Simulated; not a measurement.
# One crystal, many levels of theory: MoTe2/MoTe2 (multilayer of trigonal-prismatic sheets), part 2 of 2

Aim: the gap of MoTe2/MoTe2 (multilayer of trigonal-prismatic sheets) at several levels of theory on one structure, with the time that each takes.

Density functionals, hybrids and G0W0, plane waves, PAW. Known limits of the many-body steps: not at the basis limit; coarse mesh for a sheet; no spin-orbit coupling.

So far. Step 3 (PBEsol+SOC on the 6×6×1 mesh): The gap stands +0.01 eV against PBEsol. Step 4 (HSE06 on the 6×6×1 mesh): The gap stands +0.40 eV against PBEsol.

In doubt: masses and optical values from hybrid runs of this build are listed as unsure (step 6), which bears on the screening that GW takes from such a start.

### 5. G0W0@PBEsol, 9×9×1 mesh, 596 empty bands, screening to 70 eV

Now the one-shot GW correction: screening in the RPA, then the self-energy of the levels asked for.

This step: G0W0 on PBEsol, plane waves, PAW.

File input.yaml:

```yaml
crystal:
  lattice:
    - [3.4387698212, 0.0, 0.0]
    - [-1.7193849106, 2.9780620229, 0.0]
    - [0.0, 0.0, 43.8]
  atoms:
    - { symbol: Mo, position: [0.3333333333, 0.6666666667, 0.4238334462] }
    - { symbol: Te, position: [0.6666666667, 0.3333333333, 0.4653560059] }
    - { symbol: Te, position: [0.6666666667, 0.3333333333, 0.3824001195] }
    - { symbol: Mo, position: [0.6666666667, 0.3333333333, 0.5761665538] }
    - { symbol: Te, position: [0.3333333333, 0.6666666667, 0.6175998805] }
    - { symbol: Te, position: [0.3333333333, 0.6666666667, 0.5346439941] }
  periodic: [true, true, false]
kpoints:
  mp_grid: { grid: [9, 9, 1] }
hamiltonian:
  xc: pbesol
scf:
  occupations: { method: fixed }
  convergence: { dr2_threshold: 1.0e-10 }
gw:
  n_empty_bands: 596
  ecut_chi: 70.0
  qp_bands: [v2, c2]
  qp_kpoints: band_edges
  screening: { model: contour_deformation }
```

The run is started by

```
dft run input.yaml --threads 3 --pin off --max-ram 92160MiB --backend cuda --events-out ev --progress --plain --runs-dir out --devices 1 --max-vram 13GiB
```

Numbers of over 12 decimals in the logs are rounded to 6 here.

Log:

```text
GPUs: using 1 of 1 available (devices: 1).
[...]
GPU FFT provider: cuFFT
GPU libraries: cuBLAS 13.8.2, cuFFT 12.4.0, cuSOLVER 12.3.4
Crystal: 6 atoms, lattice volume = 448.550 Å³
Basis set: ecut = 420 eV, 8715 PW (Γ)
Bands: 56, of which v1, the nominal top of the filled ones, is band 46 counted from 1 (45 counted from 0)
Symmetry: 12 space group operations
[...]
k-points: 12 of 81
[...]
3    48     -3.1626   -13.7411    -3.9285   -18.2533  0.7111    -2.5648    -2.5789  root
[...]
11    45     -5.0415   -17.6734     0.4209   -17.4451  0.7122    -4.8497    -4.8489  root
    11    46     -4.8118   -18.1853     0.2667   -18.1598  0.7120    -4.5717    -4.5706  root
    11    47     -3.5490   -15.3820    -3.8123   -19.8557  0.7056    -2.8724    -2.8876  root
    11    48     -3.5490   -15.3820    -3.8123   -19.8557  0.7056    -2.8724    -2.8876  root
[key lines of the parts left out:]
SCF converged after 13 iterations
Free energy (F): -37402.562149 eV
Fermi energy:    -4.585876 eV
```

Run time: 5.2 min. Hardware: 1 × NVIDIA H100 80GB HBM3 (shared by 6 runs) with 3 threads of AMD EPYC 7R13 (Zen 3), shared host; peak memory 3.3 GiB.

Numbers from this step:

- bands summed: 642
- plane waves in the screening matrix: 629
- G0W0 gap on the mesh: 1.153 eV
- k of the valence top: 0, 0, 0
- k of the conduction bottom: 0.2222, 0.2222, 0
- starting gap on the mesh: 0.7376 eV
- least direct G0W0 gap on the computed points: 1.683 eV

The gap on the mesh goes from 0.74 eV to 1.15 eV, a correction of +0.42 eV. Between the two edge states, bare exchange in place of the xc potential would open the gap by 4.19 eV, and correlation takes back 3.78 eV. The start differs from the 0.65 eV found before because this mesh misses an edge.

### 6. G0W0@HSE06, 9×9×1 mesh, 277 empty bands, screening to 42 eV

The same correction from a different start measures what one shot leaves open. Bands and cutoff are not those of the step before, so part of the change comes from them.

This step: G0W0 on HSE06, plane waves, PAW.

input.yaml, as its differences from that of step 5:

```diff
@@ -16,9 +16,8 @@
 hamiltonian:
-  xc: pbesol
+  xc: hse06
 scf:
   occupations: { method: fixed }
-  convergence: { dr2_threshold: 1.0e-10 }
 gw:
-  n_empty_bands: 596
-  ecut_chi: 70.0
+  n_empty_bands: 277
+  ecut_chi: 42
   qp_bands: [v2, c2]
```

Log:

```text
GPUs: using 1 of 1 available (devices: 1).
[...]
GPU FFT provider: cuFFT
GPU libraries: cuBLAS 13.8.2, cuFFT 12.4.0, cuSOLVER 12.3.4
Crystal: 6 atoms, lattice volume = 448.550 Å³
Basis set: ecut = 420 eV, 8715 PW (Γ)
Bands: 56, of which v1, the nominal top of the filled ones, is band 46 counted from 1 (45 counted from 0)
Symmetry: 12 space group operations
[...]
k-points: 12 of 81
[...]
1    47     -1.8866   -12.8119    -3.3628   -16.7815  0.7601    -1.2688    -1.2798  root
     1    48     -1.8031   -12.3800    -3.3548   -16.3328  0.7553    -1.1944    -1.2051  root
[...]
11    45     -5.2983   -17.6322     0.6936   -17.4466  0.7473    -4.7941    -4.7904  root
    11    46     -5.0509   -18.1221     0.5845   -18.0948  0.7477    -4.4976    -4.4937  root
    11    47     -3.3284   -15.1783    -3.3443   -19.2505  0.7421    -2.5884    -2.6005  root
    11    48     -3.3284   -15.1783    -3.3443   -19.2505  0.7421    -2.5884    -2.6005  root
[key lines of the parts left out:]
Free energy (F): -37854.966994 eV
Fermi energy:    -4.832372 eV
```

Wall time 7.2 min (1 × NVIDIA H100 80GB HBM3 (shared by 6 runs) with 3 threads); peak memory 6.6 GiB.

Numbers from this step:

* bands summed: 323
* plane waves in the screening matrix: 257
* G0W0 gap on the mesh: 1.257 eV
* k of the valence top: 0, 0, 0
* k of the conduction bottom: 0.2222, 0.2222, 0
* starting gap on the mesh: 1.148 eV
* least direct G0W0 gap on the computed points: 1.886 eV

Against the run with 9×9×1 mesh, 596 empty bands, screening to 70 eV on PBEsol, the gap moves by +0.10 eV, while the start moved by +0.41 eV.

### 7. Gap and cost by level

Times are wall times on 1 × NVIDIA H100 80GB HBM3 (shared by 6 runs) with 3 threads of AMD EPYC 7R13 (Zen 3), shared host, good to a factor of about two. G0W0 rows are gaps on the mesh, lowered by the amount that the mesh misses the start's edges, a rough step that assumes the same correction there, and left as they are where G0W0 moved an edge. Each GW time includes its own self-consistent start, and the row with a band path holds that path's cost.

```
      level   mesh  empty bands, cutoff  gap (eV)  least direct gap (eV)     time
     PBEsol  6×6×1                    -      0.65                   1.26     18 s
 PBEsol+SOC  6×6×1                    -      0.66                   1.19    8.3 s
      HSE06  6×6×1                    -      1.05                   1.73     45 s
G0W0@PBEsol  9×9×1           596, 70 eV      1.06                      -  5.2 min
 G0W0@HSE06  9×9×1           277, 42 eV      1.16                      -  7.2 min
```

### 8. Outcome

```yaml
pbesol: 0.65 eV
pbesol_soc: 0.66 eV
hse06: 1.05 eV
g0w0_pbesol: 1.06 eV (642 bands)
g0w0_hse06: 1.16 eV (323 bands)
how_g0w0_is_read: gap on the mesh, lowered by the amount that the mesh misses the start's edges, a rough step that assumes the same correction there
known_limits: not at the basis limit; coarse mesh for a sheet; no spin-orbit coupling
```

The lowest rung within 0.25 eV of G0W0@PBEsol is HSE06 (1.05 eV). Of the functionals, HSE06 lies nearest G0W0@PBEsol (−0.01 eV), at 0.15 times its time. The G0W0 values span 0.10 eV over their starting points, which themselves span 0.40 eV; the highest and lowest are at different counts of bands, so the spread is not like for like. Spin-orbit coupling changes the PBEsol gap by +0.009 eV; only rows marked SOC hold it. The G0W0 rows differ in bands and cutoff, so their differences hold a basis part of either sign. Bands and cutoff are finite, so the gap is not at the basis limit. The miss can reach some tenths of an eV and take either sign; the mesh is an error of its own. The mesh in the plane is coarse for a sheet; gap and any exciton binding can still move on denser ones.

[Paths, hosts, dates, memory and timing lines, banners, echoed tables and standing remarks are left out of the program output.]

[Logs are printed without paths, hosts, clocks, repeated set-up lines and the standing remarks that a program may print on its own settings, such as how far it seeks lower states.]

[Runs of the session that timed out or met a known fault of the program may be left out.]

[Cells called generated may have been cut or substituted from an entry of the Crystallography Open Database or the Materials Project.]

[Hosts, paths, dates, database ids (printed as entryN), source tags and the programs' standing remarks are cut or masked in the printed files.]
